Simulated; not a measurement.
# The 2H-WSe2 bilayer (2H stacking) between two gates

Wanted: Fermi level and gate voltage of the 2H-WSe2 bilayer (2H stacking) as it is charged.

Main program and level: unnamed code; plane-wave DFT, PBE-D3(BJ), built-in PAW (set soft_1); PAW set soft_1, in the first sound run; inputs show where later runs differ.

Report form: the programs' logs are mostly left out.

## 1. The starting structure

The cell holds 6 atoms: 4 Se and 2 W. Its edges and angles: a = 3.320 Å, b = 3.320 Å, c = 52.181 Å, α = 90.0°, β = 90.0°, γ = 120.0°. Regions: layer 1: 2H-WSe2, 3 atoms (2 Se and 1 W); layer 2: 2H-WSe2, 3 atoms (2 Se and 1 W). Vacuum lies along c.

## 2. Relaxing the slab

The starting cell is a guess, so the in-plane lattice and the atoms are relaxed first, with the slab cut off from its images along the normal.

The input, input.yaml:

```yaml
crystal:
  lattice:
    - [3.32, 0.0, 0.0]
    - [-1.66, 2.8752043406, 0.0]
    - [0.0, 0.0, 52.180695867]
  atoms:
    - { symbol: Se, position: [0.3333333333, 0.6666666667, 0.3986148451] }
    - { symbol: W, position: [0.0, 0.0, 0.4344551867] }
    - { symbol: Se, position: [0.3333333333, 0.6666666667, 0.4702955284] }
    - { symbol: Se, position: [0.0, 0.0, 0.5297044716] }
    - { symbol: W, position: [0.3333333333, 0.6666666667, 0.5655448133] }
    - { symbol: Se, position: [0.0, 0.0, 0.6013851549] }
  periodic: [true, true, false]
kpoints:
  mp_grid: { grid: [12, 12, 1] }
hamiltonian:
  xc: pbe
  dispersion: d3bj
  pseudopotentials: { kind: paw, paw: { folder: soft_1 } }
scf:
  occupations: { method: fermi_dirac, width: 0.05 }
  convergence: { dr2_threshold: 1.0e-09 }
relax:
  f_tol: 0.004
  max_steps: 90
  cell: {}
output:
  write_potential: true
  write_density: true
  volumetric_format: npy
```

The run is started by

```console
$ dft run input.yaml --threads 4 --pin off --max-ram 16384MiB --backend cpu --events-out ev --progress --plain --runs-dir out
```

Elapsed: 76 s, on 4 threads of Arm Neoverse V1, shared host; peak memory 1.2 GiB; 5 min of CPU time.

The steps of the relaxation:

```tsv
step	energy less that of the first step (eV)	largest force component (eV/Å)	volume (Å³)
1	0.0000	2.6313	498.10
2	-1.1359	0.1284	489.90
3	-1.1744	0.0374	484.28
4	-1.1738	0.0313	487.95
5	-1.1766	0.0071	486.69
6	-1.1766	0.0143	486.84
7	-1.1766	0.0012	486.83
8*	-1.1760	0.0010	486.83
```

Relaxation steps marked * repeat the geometry before them on a plane-wave basis chosen anew for their cell, so energy and pressure can jump there. Relaxation step 4 was tried and not accepted.

The run keeps the 12 symmetry operations that it works with, so distortions that break them were not tested.

```tsv
cell as run	before	after	change
a (Å)	3.320	3.282	-1.1 %
b (Å)	3.320	3.282	-1.1 %
```

The atoms that moved most (Å, along periodic axes as changes of fractional coordinates times the final cell, across vacuum about the mean position):

```tsv
atom	dx	dy	dz	length
Se1	0.000	0.000	0.405	0.405
Se6	0.000	0.000	-0.405	0.405
W5	0.000	0.000	-0.220	0.220
W2	0.000	0.000	0.220	0.220
Se3	0.000	0.000	0.034	0.034
Se4	0.000	0.000	-0.034	0.034
```

The relaxed structure:

```xyz
6
Lattice="3.2822 0.0000 0.0000 -1.6411 2.8425 0.0000 0.0000 0.0000 52.1807" Properties=species:S:1:pos:R:3
Se    0.0000    1.8950   21.2047
W     0.0000    0.0000   22.8897
Se    0.0000    1.8950   24.5740
Se    0.0000    0.0000   27.6067
W     0.0000    1.8950   29.2910
Se    0.0000    0.0000   30.9760
```

The lattice constant a goes from 3.320 to 3.282 Å.

## 3. Gated layer, added electrons 0

The slab is cut off from its images along the normal. A charged sheet stands for each gate, the layer takes the opposite charge, and a barrier ahead of the sheet keeps electrons from leaking to it. The uncharged case sets the zero; a dense mesh is needed because few carriers fill a small part of the zone.

The cell differs from the one that the last finished run ended in (c 52.181 → 50.371 Å).

The input, input.yaml:

```yaml
crystal:
  lattice:
    - [3.2822329763, 0.0, 0.0]
    - [-1.6411164882, 2.8424971386, 0.0]
    - [0.0, 0.0, 50.3713777187]
  atoms:
    - { symbol: Se, position: [0.3333333333, 0.6666666667, 0.4030066462] }
    - { symbol: W, position: [0.0, 0.0, 0.4364588477] }
    - { symbol: Se, position: [0.3333333333, 0.6666666667, 0.4698970664] }
    - { symbol: Se, position: [0.0, 0.0, 0.5301029336] }
    - { symbol: W, position: [0.3333333333, 0.6666666667, 0.5635411523] }
    - { symbol: Se, position: [0.0, 0.0, 0.5969933538] }
  periodic: [true, true, false]
  symmetry: { detect: true }
kpoints:
  mp_grid: { grid: [48, 48, 1] }
  band_path:
    path: [[0, 0, 0], [0.5, 0, 0], [0.33333333, 0.33333333, 0], [0, 0, 0]]
    npoints: 16
hamiltonian:
  xc: pbe
  dispersion: d3bj
  pseudopotentials: { kind: paw, paw: { folder: soft_1 } }
scf:
  occupations: { method: fermi_dirac, width: 0.02585 }
  convergence: { dr2_threshold: 1.0e-10 }
output:
  forces: true
  eigenvalues: true
  dos: { projected: true, e_range: [-3, 3], de: 0.01 }
  write_potential: true
  write_density: true
  volumetric_format: npy
  elf: true
external_charges:
  - { charge: 0, barrier: 10, axis: 3, height: 33.571, sigma: 0.25 }
  - { charge: 0, barrier: 10, axis: 3, height: 16.8, sigma: 0.25 }
```

Wall time 5.5 min (4 threads); peak memory 3.5 GiB.

Numbers from this step:

| Item | Value |
| --- | --- |
| gap on the k-mesh | 1.271 eV |
| gap along the path | 1.276 eV |
| smallest direct gap along the path | 1.626 eV |
| gap, the smaller of path and mesh | 1.271 eV |
| potential beyond the upper barrier and gate, less the barrier, from the Fermi level | 4.265 eV |

Running mean over a fixed 2.7 Å (it still follows the layers) of the planar mean; beyond a gate it holds the 10 eV model barrier. Electron's electrostatic potential energy less the Fermi level against z:

z (Å), electron's electrostatic potential energy less the Fermi level (eV) and a bar from the least value:
```
        4       14.3 ##############################
        5       14.3 ##############################
        6       14.3 ##############################
        7       14.3 ##############################
        8       14.3 ##############################
        9       14.3 ##############################
       10       14.3 ##############################
       11       14.3 ##############################
       12       14.3 ##############################
       13       14.3 ##############################
       14       14.3 ##############################
       15       14.3 ##############################
       16       12.3 ###########################
       17        8.5 #######################
       18        4.6 ##################
       19        1.2 #############
       20       -2.5 #########
       21       -8.0 ##
       22       -9.4 
       23       -7.9 ##
       24       -2.5 #########
       25       -0.4 ###########
       26       -1.2 ##########
       27       -6.0 ####
       28       -9.2 
       29       -8.9 #
       30       -4.6 ######
       31        0.0 ############
       32        3.3 ################
       33        7.1 #####################
       34       10.9 ##########################
       35       14.0 ##############################
       36       14.3 ##############################
       37       14.3 ##############################
       38       14.3 ##############################
       39       14.3 ##############################
       40       14.3 ##############################
       41       14.3 ##############################
       42       14.3 ##############################
       43       14.3 ##############################
       44       14.3 ##############################
       45       14.3 ##############################
       46       14.3 ##############################
```

The density of states has structure finer than the step of the table below, so its rows give means over 0.2 eV, whole bins alone (the curve runs from -3 to 2.65 eV). Peaks (eV: height): -2.86: 9.24, -2.59: 8.84, -1.56: 8.73, -1.35: 9.67, 1.60: 12.4, 1.72: 12.6, 2.01: 11.5.

Table of density of states by energy, zero at the Fermi level of the run, which the smearing sets inside the gap; means over each step:

```tsv
energy (eV)	density of states (states/eV a cell)
-2.8	7.66
-2.6	7.10
-2.4	5.26
-2.2	4.62
-2.0	3.99
-1.8	3.71
-1.6	6.17
-1.4	6.24
-1.2	2.90
-1.0	1.74
-0.8	0.908
-0.6	0.154
-0.4	0
-0.2	0
0.0	0
0.2	0
0.4	0
0.6	0.296
0.8	1.52
1.0	2.81
1.2	4.09
1.4	4.98
1.6	8.70
1.8	9.88
2.0	9.35
2.2	6.01
2.4	5.27
```

Projected DOS per atom over height of the atomic layer and energy from the Fermi level. Layers: Se W Se Se W Se from below.

Ten even steps from '_' (0.00 states/eV) to '@' (3.28 states/eV), each cell a mean:
```
..--....--..
..++....++..
..%%::::%%..
::@@::::@@::
..**....**..
..==____==..
__::____::__
____________
____________
____________
____________
____________
____________
__..____..__
__::____::__
..==....==..
..++....++..
..::....::..
::::::::::::
::::::::::::
------------
------------
```
Columns: height of the atomic layer (Å) from 20.3 to 30.1 (not evenly spaced); rows upwards: energy from the Fermi level (eV) from -2.98 to 2.62.

The electronic bands at the labelled points (eV, zero at the Fermi level of the run, which the smearing sets inside the gap):

```tsv
point	band 43	band 44	band 45	band 46	band 47	band 48	band 49	band 50
Γ	-1.91	-1.91	-1.36	-0.62	2.19	2.19	2.24	2.24
halfway	-2.27	-2.26	-1.77	-1.70	1.00	1.43	1.58	1.73
M	-1.84	-1.76	-1.72	-1.56	1.72	1.74	1.95	2.16
halfway	-3.11	-2.86	-1.23	-1.07	1.45	1.52	2.15	2.32
K	-3.13	-3.13	-0.85	-0.70	0.93	0.93	1.65	2.32
halfway	-2.14	-2.06	-1.58	-1.55	0.66	1.14	1.64	1.74
Γ	-1.91	-1.91	-1.36	-0.62	2.19	2.19	2.24	2.24
```

Electrostatic potential energy in the ca plane at fractional y = 0.667, with atoms of Se and W within 0.2 Å of it. With pseudopotentials it is smooth inside the atoms' cores, unlike the true potential.

Ten even steps from '0' (-41 eV) to '9' (10 eV), each cell a mean:
```
99999999999888877777776544567777777765566666
99999999999888877777776533567777777765566777
99999999999888877776666554566667777766566655
99999999999888877754345666654345777777665212
99999999999888877644644666644643677777762000
99999999999888877537963677636973577777751000
99999999999888877636853677635863677777751000
99999999999888877643335666653334677777763000
99999999999888877765556655665556777776666444
```
Columns run along c (16.0 Å, from fractional 0.26 to 0.58 of the cell; values clipped at the 3rd and 97th percentile), rows up along a (3.3 Å). Atoms in or near the plane, at fractional coordinates: Se at (0.40, 0.33), Se at (0.47, 0.33), W at (0.56, 0.33).

ELF in the ca plane at fractional y = 0.667, with atoms of Se and W within 0.2 Å of it. It is the smooth field of the valence electrons, not physical close to the nuclei.

Ten even steps from '0' (0.00) to '9' (0.89), each cell a mean:
```
00000000000000000123442233223432102677775333
00000000000000000012221133212211003788775433
00000000000000012456664222246665201577764222
00000000000000146888887422478888720245643454
00000000000001469997567522576579940012324667
00000000000002579994136522563149961001226625
00000000000002479995247522575259950012325746
00000000000001358998777522577789830124433576
00000000000000024677776322367777411366763232
```
Columns run along c (16.0 Å, from fractional 0.26 to 0.58 of the cell), rows up along a (3.3 Å). Atoms in or near the plane, at fractional coordinates: Se at (0.40, 0.33), Se at (0.47, 0.33), W at (0.56, 0.33).

Valence density in the ca plane at fractional y = 0.667, with atoms of Se and W within 0.2 Å of it. It is the smooth field of the valence electrons, not physical close to the nuclei.

Ten steps, logarithmic in the rise over the least value, from '0' (0 e/Å³) to '9' (40 e/Å³), each cell a mean:
```
00000000000000000000011122111000000011111111
00000000000000000000001122110000000011111111
00000000000000000001111111111110000011111111
00000000000000000012221111112221000001111233
00000000000000000125642111124652100000013455
00000000000000000138972111127983100000013555
00000000000000000137862111126873100000013555
00000000000000000123432111123432100000112344
00000000000000000011111111111111000001111121
```
Columns run along c (16.0 Å, from fractional 0.26 to 0.58 of the cell), rows up along a (3.3 Å). Atoms in or near the plane, at fractional coordinates: Se at (0.40, 0.33), Se at (0.47, 0.33), W at (0.56, 0.33).

The gap, the smaller of path and mesh, is 1.271 eV.

## 4. Gated layer, added electrons 1×10¹³ per cm²

input.yaml, the sections that differ from step 3:

```yaml
total_charge: -0.00933
kpoints:
  mp_grid: { grid: [48, 48, 1] }
output:
  forces: true
  eigenvalues: true
  write_potential: true
  write_density: true
  volumetric_format: npy
external_charges:
  - { charge: 0, barrier: 10, axis: 3, height: 33.571, sigma: 0.25 }
  - { charge: 0.004665, axis: 3, height: 35.071, sigma: 0.5 }
  - { charge: 0, barrier: 10, axis: 3, height: 16.8, sigma: 0.25 }
  - { charge: 0.004665, axis: 3, height: 15.3, sigma: 0.5 }
# crystal, hamiltonian, scf: as in step 3
```

Wall time 4.9 min (4 threads); peak memory 3.5 GiB.

This step gave:

- energy at zero smearing: -42653.9133 eV
- potential beyond the upper barrier and gate, less the barrier, from the Fermi level: 3.299 eV

Against the uncharged case this takes +0.97 V.

## 5. Gated layer, added electrons 3×10¹³ per cm²

input.yaml: that of step 4 with these lines changed.

```diff
@@ -14,3 +14,3 @@
   symmetry: { detect: true }
-total_charge: -0.00933
+total_charge: -0.02799
 kpoints:
@@ -32,4 +32,4 @@
   - { charge: 0, barrier: 10, axis: 3, height: 33.571, sigma: 0.25 }
-  - { charge: 0.004665, axis: 3, height: 35.071, sigma: 0.5 }
+  - { charge: 0.013995, axis: 3, height: 35.071, sigma: 0.5 }
   - { charge: 0, barrier: 10, axis: 3, height: 16.8, sigma: 0.25 }
-  - { charge: 0.004665, axis: 3, height: 15.3, sigma: 0.5 }
+  - { charge: 0.013995, axis: 3, height: 15.3, sigma: 0.5 }
```

Elapsed: 4.7 min, on 4 threads; peak memory 3.5 GiB.

Against the uncharged case this takes +1.69 V.

## 6. Gated layer, added electrons 6×10¹³ per cm²

input.yaml: that of step 5 with these lines changed.

```diff
@@ -14,3 +14,3 @@
   symmetry: { detect: true }
-total_charge: -0.02799
+total_charge: -0.055978
 kpoints:
@@ -32,4 +32,4 @@
   - { charge: 0, barrier: 10, axis: 3, height: 33.571, sigma: 0.25 }
-  - { charge: 0.013995, axis: 3, height: 35.071, sigma: 0.5 }
+  - { charge: 0.027989, axis: 3, height: 35.071, sigma: 0.5 }
   - { charge: 0, barrier: 10, axis: 3, height: 16.8, sigma: 0.25 }
-  - { charge: 0.013995, axis: 3, height: 15.3, sigma: 0.5 }
+  - { charge: 0.027989, axis: 3, height: 15.3, sigma: 0.5 }
```

The job ended after 4.9 min (4 threads; peak memory 3.5 GiB).

Against the uncharged case this takes +2.75 V.

## 7. Gated layer, added electrons 10×10¹³ per cm²

input.yaml: that of step 6 with these lines changed.

```diff
@@ -14,3 +14,3 @@
   symmetry: { detect: true }
-total_charge: -0.055978
+total_charge: -0.093298
 kpoints:
@@ -32,4 +32,4 @@
   - { charge: 0, barrier: 10, axis: 3, height: 33.571, sigma: 0.25 }
-  - { charge: 0.027989, axis: 3, height: 35.071, sigma: 0.5 }
+  - { charge: 0.046649, axis: 3, height: 35.071, sigma: 0.5 }
   - { charge: 0, barrier: 10, axis: 3, height: 16.8, sigma: 0.25 }
-  - { charge: 0.027989, axis: 3, height: 15.3, sigma: 0.5 }
+  - { charge: 0.046649, axis: 3, height: 15.3, sigma: 0.5 }
```

The job ended after 4.8 min (4 threads; peak memory 3.5 GiB).

Running mean over a fixed 2.7 Å (it still follows the layers) of the planar mean; beyond a gate it holds the 10 eV model barrier. The electron's electrostatic potential energy less the Fermi level by z:

z (Å), electron's electrostatic potential energy less the Fermi level (eV) and a bar from the least value:
```
        4       10.1 ##############################
        5       10.1 ##############################
        6       10.1 ##############################
        7       10.1 ##############################
        8       10.1 ##############################
        9       10.1 ##############################
       10       10.1 ##############################
       11       10.1 ##############################
       12       10.1 ##############################
       13       10.1 ##############################
       14       10.2 ##############################
       15       10.3 ##############################
       16        8.9 ############################
       17        5.9 #######################
       18        2.8 ###################
       19        0.1 ###############
       20       -3.3 ##########
       21       -8.7 ##
       22      -10.1 
       23       -8.5 ##
       24       -3.1 ##########
       25       -1.1 #############
       26       -1.8 ############
       27       -6.7 #####
       28       -9.9 
       29       -9.6 #
       30       -5.3 #######
       31       -1.0 #############
       32        1.8 #################
       33        4.8 ######################
       34        7.8 ##########################
       35       10.3 ##############################
       36       10.2 ##############################
       37       10.1 ##############################
       38       10.1 ##############################
       39       10.1 ##############################
       40       10.1 ##############################
       41       10.1 ##############################
       42       10.1 ##############################
       43       10.1 ##############################
       44       10.1 ##############################
       45       10.1 ##############################
       46       10.1 ##############################
```

Against the uncharged case this takes +4.14 V.

## 8. Gated layer, added electrons -1×10¹³ per cm²

input.yaml: that of step 7 with these lines changed.

```diff
@@ -14,3 +14,3 @@
   symmetry: { detect: true }
-total_charge: -0.093298
+total_charge: 0.00933
 kpoints:
@@ -32,4 +32,4 @@
   - { charge: 0, barrier: 10, axis: 3, height: 33.571, sigma: 0.25 }
-  - { charge: 0.046649, axis: 3, height: 35.071, sigma: 0.5 }
+  - { charge: -0.004665, axis: 3, height: 35.071, sigma: 0.5 }
   - { charge: 0, barrier: 10, axis: 3, height: 16.8, sigma: 0.25 }
-  - { charge: 0.046649, axis: 3, height: 15.3, sigma: 0.5 }
+  - { charge: -0.004665, axis: 3, height: 15.3, sigma: 0.5 }
```

The job ended after 5.3 min (4 threads; peak memory 3.5 GiB).

Against the uncharged case this takes -0.98 V.

## 9. Gated layer, added electrons -3×10¹³ per cm²

input.yaml: that of step 8 with these lines changed.

```diff
@@ -14,3 +14,3 @@
   symmetry: { detect: true }
-total_charge: 0.00933
+total_charge: 0.02799
 kpoints:
@@ -32,4 +32,4 @@
   - { charge: 0, barrier: 10, axis: 3, height: 33.571, sigma: 0.25 }
-  - { charge: -0.004665, axis: 3, height: 35.071, sigma: 0.5 }
+  - { charge: -0.013995, axis: 3, height: 35.071, sigma: 0.5 }
   - { charge: 0, barrier: 10, axis: 3, height: 16.8, sigma: 0.25 }
-  - { charge: -0.004665, axis: 3, height: 15.3, sigma: 0.5 }
+  - { charge: -0.013995, axis: 3, height: 15.3, sigma: 0.5 }
```

Elapsed: 5.1 min, on 4 threads; peak memory 3.5 GiB; 20 min of CPU time.

Against the uncharged case this takes -1.74 V.

## 10. Gated layer, added electrons -6×10¹³ per cm²

input.yaml, the sections that differ from step 9:

```yaml
total_charge: 0.055978
kpoints:
  mp_grid: { grid: [48, 48, 1] }
  band_path:
    path: [[0, 0, 0], [0.5, 0, 0], [0.33333333, 0.33333333, 0], [0, 0, 0]]
    npoints: 16
output:
  forces: true
  eigenvalues: true
  dos: { projected: true, e_range: [-3, 3], de: 0.01 }
  write_potential: true
  write_density: true
  volumetric_format: npy
  elf: true
external_charges:
  - { charge: 0, barrier: 10, axis: 3, height: 33.571, sigma: 0.25 }
  - { charge: -0.027989, axis: 3, height: 35.071, sigma: 0.5 }
  - { charge: 0, barrier: 10, axis: 3, height: 16.8, sigma: 0.25 }
  - { charge: -0.027989, axis: 3, height: 15.3, sigma: 0.5 }
# crystal, hamiltonian, scf: as in step 9
```

The job ended after 6.4 min (4 threads; peak memory 3.5 GiB).

Against the uncharged case this takes -2.86 V.

(Part 1 of 2 ends here.)

[Logs are printed without paths, hosts, clocks, repeated set-up lines and the standing remarks that a program may print on its own settings, such as how far it seeks lower states.]

[Hosts, paths, dates, database ids (printed as entryN), source tags and the programs' standing remarks are cut or masked in the printed files.]

[Maps of the electrostatic potential energy from the program leave out the sawtooth potential of an applied field or a dipole correction, so their vacuum need not be flat; planar profiles and work functions include it.]
